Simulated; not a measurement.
# The Ti2CO2 MXene bilayer (AA) between two gates

How do the bands of the Ti2CO2 MXene bilayer (AA) follow a displacement field between two gates?

Main program and level: unnamed code; plane-wave DFT, PBE-D3(BJ), built-in PAW.

This is a report of a sequence of runs, with most program output left out.

### Step 1. Starting point

The cell holds 10 atoms: 4 O, 4 Ti and 2 C. Cell: a = 3.100 Å, b = 3.100 Å, c = 55.386 Å, α = 90.0°, β = 90.0°, γ = 120.0°. Regions: layer 1: Ti2CO2 MXene, 5 atoms (2 O, 2 Ti and 1 C); layer 2: Ti2CO2 MXene, 5 atoms (2 O, 2 Ti and 1 C). Vacuum lies along c.

Coordinates:

```cif
data_structure
_symmetry_space_group_name_H-M 'P 1'
_symmetry_Int_Tables_number 1
_cell_length_a 3.1002
_cell_length_b 3.1002
_cell_length_c 55.3861
_cell_angle_alpha 90.000
_cell_angle_beta 90.000
_cell_angle_gamma 120.000
_cell_volume 461.02
loop_
_atom_site_label
_atom_site_type_symbol
_atom_site_fract_x
_atom_site_fract_y
_atom_site_fract_z
_atom_site_occupancy
O1 O 0.33333 0.66667 0.38999 1
Ti2 Ti 0.66667 0.33333 0.40982 1
C3 C 0.00000 0.00000 0.43190 1
Ti4 Ti 0.33333 0.66667 0.45399 1
O5 O 0.66667 0.33333 0.47382 1
O6 O 0.33333 0.66667 0.52618 1
Ti7 Ti 0.66667 0.33333 0.54601 1
C8 C 0.00000 0.00000 0.56810 1
Ti9 Ti 0.33333 0.66667 0.59018 1
O10 O 0.66667 0.33333 0.61001 1
```

### Step 2. Relaxation

The starting cell is a guess, so the in-plane lattice and the atoms are relaxed first, with the slab cut off from its images along the normal.

input.yaml

```yaml
crystal:
  lattice:
    - [3.10024, 0.0, 0.0]
    - [-1.55012, 2.6848865978, 0.0]
    - [0.0, 0.0, 55.3861204531]
  atoms:
    - { symbol: O, position: [0.3333333333, 0.6666666667, 0.3899894021] }
    - { symbol: Ti, position: [0.6666666667, 0.3333333333, 0.4098185217], spin: 1.0 }
    - { symbol: C, position: [0.0, 0.0, 0.431904779] }
    - { symbol: Ti, position: [0.3333333333, 0.6666666667, 0.4539910363], spin: 1.0 }
    - { symbol: O, position: [0.6666666667, 0.3333333333, 0.4738201559] }
    - { symbol: O, position: [0.3333333333, 0.6666666667, 0.5261798441] }
    - { symbol: Ti, position: [0.6666666667, 0.3333333333, 0.5460089637], spin: 1.0 }
    - { symbol: C, position: [0.0, 0.0, 0.568095221] }
    - { symbol: Ti, position: [0.3333333333, 0.6666666667, 0.5901814783], spin: 1.0 }
    - { symbol: O, position: [0.6666666667, 0.3333333333, 0.6100105979] }
  periodic: [true, true, false]
magnetization:
  spin_polarized: true
kpoints:
  mp_grid: { grid: [12, 12, 1] }
hamiltonian:
  xc: pbe
  dispersion: d3bj
scf:
  occupations: { method: fermi_dirac, width: 0.05 }
  convergence: { dr2_threshold: 1.0e-09 }
relax:
  f_tol: 0.004
  max_steps: 90
  cell: {}
output:
  write_potential: true
  write_density: true
  volumetric_format: npy
```

Launch:

```console
> dft run input.yaml --threads 4 --pin off --max-ram 12288MiB --backend cpu --events-out ev --progress --plain --runs-dir out
```

Wall time 3.9 min (4 threads of Arm Neoverse V2, shared host); peak memory 1.4 GiB; 15 min of CPU time.

The steps of the relaxation:

```
step  energy less that of the first step (eV)  largest force component (eV/Å)  volume (Å³)
   1                                   0.0000                          3.6453       461.02
   2                                  -1.6058                          0.8945       434.23
   3                                  -1.7115                          0.5862       439.19
   4                                  -1.7811                          0.0441       435.17
   5                                  -1.7916                          0.1784       434.24
   6                                  -1.7965                          0.0202       435.54
   7                                  -1.7971                          0.0730       435.56
   8                                  -1.7973                          0.0036       435.77
   9                                  -1.7974                          0.0005       435.67
 10*                                  -1.7831                          0.0013       435.67
  11                                  -1.7836                          0.0020       435.14
 12*                                  -1.7831                          0.0019       435.14
```

Relaxation steps marked * repeat the geometry before them on a plane-wave basis chosen anew for their cell, so energy and pressure can jump there.

Forces are held to the 12 operations that the run works with; a distortion that breaks them can't arise in this run.

```
cell as run  before  after  change
      a (Å)   3.100  3.012  -2.8 %
      b (Å)   3.100  3.012  -2.8 %
```

The atoms that moved most (Å, along periodic axes as changes of fractional coordinates times the final cell, across vacuum about the mean position):

```
atom     dx     dy      dz  length
 O10  0.000  0.000  -0.457   0.457
  O1  0.000  0.000   0.457   0.457
 Ti7  0.000  0.000  -0.428   0.428
 Ti4  0.000  0.000   0.428   0.428
  C3  0.000  0.000   0.350   0.350
  C8  0.000  0.000  -0.350   0.350
 Ti9  0.000  0.000  -0.272   0.272
 Ti2  0.000  0.000   0.272   0.272
```

Numbers from this step:

```yaml
energy_at_zero_smearing: -12783.4569 eV
```

The lattice constant a goes from 3.100 to 3.012 Å.

### Step 3. Gated layer, displacement field 0, start network

The slab is cut off from its images along the normal. Two sheets of opposite charge stand for the gates, so the stack stays neutral in a displacement field; barriers ahead of the sheets keep electrons from leaking to them. The uncharged case sets the zero.

The cell differs from the one that the last finished run ended in (c 55.386 → 53.471 Å).

input.yaml

```yaml
crystal:
  lattice:
    - [3.0119593131, 0.0, 0.0]
    - [-1.5059796565, 2.6084332803, 0.0]
    - [0.0, 0.0, 53.4713346746]
  atoms:
    - { symbol: O, position: [0.3333333333, 0.6666666667, 0.3946039523] }
    - { symbol: Ti, position: [0.6666666667, 0.3333333333, 0.4116840455] }
    - { symbol: C, position: [0.0, 0.0, 0.4360041296] }
    - { symbol: Ti, position: [0.3333333333, 0.6666666667, 0.4603440767] }
    - { symbol: O, position: [0.6666666667, 0.3333333333, 0.4772277757] }
    - { symbol: O, position: [0.3333333333, 0.6666666667, 0.5227722243] }
    - { symbol: Ti, position: [0.6666666667, 0.3333333333, 0.5396559233] }
    - { symbol: C, position: [0.0, 0.0, 0.5639958704] }
    - { symbol: Ti, position: [0.3333333333, 0.6666666667, 0.5883159545] }
    - { symbol: O, position: [0.6666666667, 0.3333333333, 0.6053960477] }
  periodic: [true, true, false]
  symmetry: { detect: true }
kpoints:
  mp_grid: { grid: [30, 30, 1] }
  band_path:
    path: [[0, 0, 0], [0.5, 0, 0], [0.33333333, 0.33333333, 0], [0, 0, 0]]
    npoints: 16
hamiltonian:
  xc: pbe
  dispersion: d3bj
scf:
  occupations: { method: fermi_dirac, width: 0.02585 }
  convergence: { dr2_threshold: 1.0e-10 }
output:
  forces: true
  eigenvalues: true
  dos: { projected: true, e_range: [-3, 3], de: 0.01 }
  write_potential: true
  write_density: true
  volumetric_format: npy
  elf: true
external_charges:
  - { charge: 0, barrier: 10, axis: 3, height: 35.871, sigma: 0.25 }
  - { charge: 0, barrier: 10, axis: 3, height: 17.6, sigma: 0.25 }
```

The job ended after 1.8 min (4 threads; peak memory 1.7 GiB; 7.3 min of CPU time).

This step gave:

| Property | Result |
| --- | --- |
| gap along the path | 0.1912 eV |
| smallest direct gap along the path | 0.6483 eV |
| gap, the smaller of path and mesh | 0.1912 eV |
| potential beyond the upper barrier and gate, less the barrier, from the Fermi level | 5.756 eV |

Running mean over a fixed 2.5 Å (it still follows the layers) of the planar mean; beyond a gate it holds the 10 eV model barrier. The electron's electrostatic potential energy less the Fermi level by z:

```
z (Å)  electron's electrostatic potential energy less the Fermi level (eV)
    4                                                                 15.8
    5                                                                 15.8
    6                                                                 15.8
    7                                                                 15.8
    8                                                                 15.8
    9                                                                 15.8
   10                                                                 15.8
   11                                                                 15.8
   12                                                                 15.8
   13                                                                 15.8
   14                                                                 15.8
   15                                                                 15.8
   16                                                                 15.7
   17                                                                 13.1
   18                                                                 9.17
   19                                                                 5.80
   20                                                                 2.20
   21                                                                -4.95
   22                                                                -9.63
   23                                                                -9.06
   24                                                                -9.67
   25                                                                -8.36
   26                                                                -2.59
   27                                                               -0.380
   28                                                                -6.05
   29                                                                -9.98
   30                                                                -8.98
   31                                                                -9.91
   32                                                                -7.64
   33                                                                -1.15
   34                                                                 4.87
   35                                                                 7.31
   36                                                                 11.3
   37                                                                 15.0
   38                                                                 15.8
   39                                                                 15.8
   40                                                                 15.8
   41                                                                 15.8
   42                                                                 15.8
   43                                                                 15.8
   44                                                                 15.8
   45                                                                 15.8
   46                                                                 15.8
   47                                                                 15.8
   48                                                                 15.8
   49                                                                 15.8
```

The density of states has structure finer than the step of the table below, so its rows give means over 0.2 eV, whole bins alone (the curve runs from -3 to 1.19 eV). Peaks (eV: height): -2.89: 6.99, -2.07: 10.5, -1.93: 10.2, -1.67: 8.00, -1.13: 4.06, -0.94: 3.65, 0.68: 10.6.

Density of states against energy, zero at the Fermi level of the run, which the smearing sets inside the gap; means over each step:

```
energy (eV)  density of states (states/eV a cell)
       -2.8                                  4.72
       -2.6                                  3.74
       -2.4                                  4.14
       -2.2                                  5.21
       -2.0                                  7.60
       -1.8                                  5.16
       -1.6                                  4.51
       -1.4                                  2.60
       -1.2                                  2.91
       -1.0                                  2.10
       -0.8                                 0.817
       -0.6                                 0.501
       -0.4                                 0.367
       -0.2                                 0.238
        0.0                               0.00355
        0.2                                  1.11
        0.4                                  2.97
        0.6                                  7.38
        0.8                                  5.86
        1.0                                  3.37
```

Projected DOS per atom over height of the atomic layer and energy from the Fermi level. Layers: O Ti C Ti O O Ti C Ti O from below.

Ten even steps from '_' (0.00 states/eV) to '@' (1.65 states/eV), each cell a mean:
```
__::__::____::__::__
__++__==____==__++__
..@@..@@....@@..@@..
..**__++....++__**..
__::__::____::__::__
____________________
____________________
____________________
____________________
____________________
____..________..____
..__::__....__::__..
....--........--....
....--........--....
....==........==....
..::##::....::##::..
::::@@::::::::@@::::
::::%%::::::::%%::::
....++::....::++....
....==........==....
....==........==....
--::++::----::++::--
```
Columns: height of the atomic layer (Å) from 21.1 to 32.4 (not evenly spaced); rows upwards: energy from the Fermi level (eV) from -2.98 to 1.17.

The electronic bands at the labelled points (eV, zero at the Fermi level of the run, which the smearing sets inside the gap):

```
  point  band 37  band 38  band 39  band 40  band 41  band 42  band 43  band 44
      Γ    -0.10    -0.10    -0.08    -0.08     0.57     0.57     0.58     0.58
halfway    -1.53    -1.52    -1.50    -1.45     0.45     0.58     1.40     1.41
      M    -2.03    -1.91    -1.62    -1.60     0.12     0.35     1.45     1.62
halfway    -2.58    -2.56    -2.33    -2.20     0.74     0.87     1.49     1.60
      K    -3.00    -3.00    -2.87    -2.87     1.10     1.10     1.54     1.54
halfway    -2.26    -2.21    -1.72    -1.60     0.69     0.74     1.57     1.58
      Γ    -0.10    -0.10    -0.08    -0.08     0.57     0.57     0.58     0.58
```

ELF in the ca plane at fractional y = 0.333, with atoms of Ti and O within 0.2 Å of it. It is the smooth field of the valence electrons, not physical close to the nuclei.

Ten even steps from '0' (0.00) to '9' (0.82), each cell a mean:
```
00000000000000000012213542354114899510221454
00000000000000000000027565122138989830004757
00000000000000000000036136111149759940005505
00000000000000000000026675122138999820004767
00000000000000000012322432464113788500232343
00000000000000000125764114886221122101676312
00000000000000000136886226886322000002787423
00000000000000000025763114786211233101575212
```
Columns run along c (16.0 Å, from fractional 0.25 to 0.55 of the cell), rows up along a (3.0 Å). Atoms in or near the plane, at fractional coordinates: Ti at (0.41, 0.67), O at (0.48, 0.67), Ti at (0.54, 0.67).

Electrostatic potential energy in the ca plane at fractional y = 0.333, with atoms of Ti and O within 0.2 Å of it. With pseudopotentials it is smooth inside the atoms' cores, unlike the true potential.

Values in eV, 5 rows by 16 columns, each cell a mean:
```
 10  10  10  10   3   0  -1  -8 -34 -17  -6 -14 -15  -1 -14 -35
 10  10  10  10   3   0  -1 -13 -44 -25  -5 -24 -33  -2 -22 -45
 10  10  10  10   3   0  -1  -9 -34 -17  -6 -15 -16  -1 -14 -35
 10  10  10  10   3   0   0  -4 -10  -8 -11 -16  -4  -1  -6 -10
 10  10  10  10   3   0   0  -4  -9  -8 -11 -16  -4  -1  -6  -9
```
Columns run along c (16.0 Å, from fractional 0.25 to 0.55 of the cell; values clipped at the 3rd and 97th percentile), rows up along a (3.0 Å). Atoms in or near the plane, at fractional coordinates: Ti at (0.41, 0.67), O at (0.48, 0.67), Ti at (0.54, 0.67).

Valence density in the ca plane at fractional y = 0.333, with atoms of Ti and O within 0.2 Å of it. It is the smooth field of the valence electrons, not physical close to the nuclei.

Ten steps, logarithmic in the rise over the least value, from '0' (0.0 e/Å³) to '9' (9.7 e/Å³), each cell a mean:
```
00000000000000000001234664332223554210123565
00000000000000000000147996322235787410125898
00000000000000000000158997321135898410026999
00000000000000000000147986322225786310125898
00000000000000000001234553332223443210123554
00000000000000000001333323333343321101233322
00000000000000000002343223344444211001234322
00000000000000000001333333333333322101233333
```
Columns run along c (16.0 Å, from fractional 0.25 to 0.55 of the cell), rows up along a (3.0 Å). Atoms in or near the plane, at fractional coordinates: Ti at (0.41, 0.67), O at (0.48, 0.67), Ti at (0.54, 0.67).

The gap, the smaller of path and mesh, is 0.191 eV.

### Step 4. Gated layer, displacement field 1.81 V/nm

input.yaml, as its differences from that of step 3:

```diff
@@ -32,3 +32,2 @@
   eigenvalues: true
-  dos: { projected: true, e_range: [-3, 3], de: 0.01 }
   write_potential: true
@@ -36,5 +35,6 @@
   volumetric_format: npy
-  elf: true
 external_charges:
   - { charge: 0, barrier: 10, axis: 3, height: 35.871, sigma: 0.25 }
+  - { charge: -0.007856, axis: 3, height: 37.371, sigma: 0.5 }
   - { charge: 0, barrier: 10, axis: 3, height: 17.6, sigma: 0.25 }
+  - { charge: 0.007856, axis: 3, height: 16.1, sigma: 0.5 }
```

It took 2.3 min on 4 threads; peak memory 1.7 GiB; 9.2 min of CPU time.

Numbers from this step:

```yaml
energy_at_zero_smearing: -12783.4515 eV
gap_along_the_path: 0.07104 eV
smallest_direct_gap_along_the_path: 0.4724 eV
gap_the_smaller_of_path_and_mesh: 0.07104 eV
potential_beyond_the_upper_barrier_and_gate_less_the_barrier_from_the_fermi_level: 6.652 eV
```

The electronic bands at the labelled points (eV, zero at the Fermi level of the run, which the smearing sets inside the gap):

```
  point  band 37  band 38  band 39  band 40  band 41  band 42  band 43  band 44
      Γ    -0.20    -0.20     0.00     0.00     0.47     0.47     0.66     0.66
halfway    -1.62    -1.61    -1.43    -1.40     0.38     0.62     1.29     1.49
      M    -2.10    -1.87    -1.72    -1.53     0.07     0.37     1.40     1.65
halfway    -2.68    -2.50    -2.39    -2.16     0.68     0.90     1.43     1.63
      K    -3.09    -3.04    -2.85    -2.83     0.99     1.18     1.42     1.44
halfway    -2.34    -2.15    -1.78    -1.56     0.60     0.80     1.47     1.64
      Γ    -0.20    -0.20     0.00     0.00     0.47     0.47     0.66     0.66
```

Force by atom:

```
atom  x (eV/Å)  y (eV/Å)  z (eV/Å)    size
  O1    0.0000    0.0000   -0.0559  0.0559
 Ti2    0.0000    0.0000    0.0809  0.0809
  C3    0.0000    0.0000   -0.0351  0.0351
 Ti4    0.0000    0.0000    0.0561  0.0561
  O5    0.0000    0.0000   -0.0468  0.0468
  O6    0.0000    0.0000   -0.0395  0.0395
 Ti7    0.0000    0.0000    0.0598  0.0598
  C8    0.0000    0.0000   -0.0398  0.0398
 Ti9    0.0000    0.0000    0.0846  0.0846
 O10    0.0000    0.0000   -0.0640  0.0640
```

The gap, the smaller of path and mesh, is 0.071 eV.

### Step 5. Gated layer, displacement field -1.81 V/nm

input.yaml, as its differences from that of step 4:

```diff
@@ -37,4 +37,4 @@
   - { charge: 0, barrier: 10, axis: 3, height: 35.871, sigma: 0.25 }
-  - { charge: -0.007856, axis: 3, height: 37.371, sigma: 0.5 }
+  - { charge: 0.007856, axis: 3, height: 37.371, sigma: 0.5 }
   - { charge: 0, barrier: 10, axis: 3, height: 17.6, sigma: 0.25 }
-  - { charge: 0.007856, axis: 3, height: 16.1, sigma: 0.5 }
+  - { charge: -0.007856, axis: 3, height: 16.1, sigma: 0.5 }
```

The job ended after 2.1 min (4 threads; peak memory 1.7 GiB; 8.4 min of CPU time).

The gap, the smaller of path and mesh, is 0.071 eV.

### Step 6. Gated layer, displacement field 3.62 V/nm

input.yaml, as its differences from that of step 5:

```diff
@@ -37,4 +37,4 @@
   - { charge: 0, barrier: 10, axis: 3, height: 35.871, sigma: 0.25 }
-  - { charge: 0.007856, axis: 3, height: 37.371, sigma: 0.5 }
+  - { charge: -0.015713, axis: 3, height: 37.371, sigma: 0.5 }
   - { charge: 0, barrier: 10, axis: 3, height: 17.6, sigma: 0.25 }
-  - { charge: -0.007856, axis: 3, height: 16.1, sigma: 0.5 }
+  - { charge: 0.015713, axis: 3, height: 16.1, sigma: 0.5 }
```

Elapsed: 2.2 min, on 4 threads; peak memory 1.7 GiB.

There is no gap.

(Continued in part 2 of 2.)

[Logs are printed without paths, hosts, clocks, repeated set-up lines and the standing remarks that a program may print on its own settings, such as how far it seeks lower states.]

[Hosts, paths, dates, database ids (printed as entryN), source tags and the programs' standing remarks are cut or masked in the printed files.]

[Maps of the electrostatic potential energy from the program leave out the sawtooth potential of an applied field or a dipole correction, so their vacuum need not be flat; planar profiles and work functions include it.]

[The density of states shown here was stored with 400 of the rows of the run's finer table, so its peaks can read low, often by over a quarter, or be missed, and its means over a window can be off by a tenth or more.]
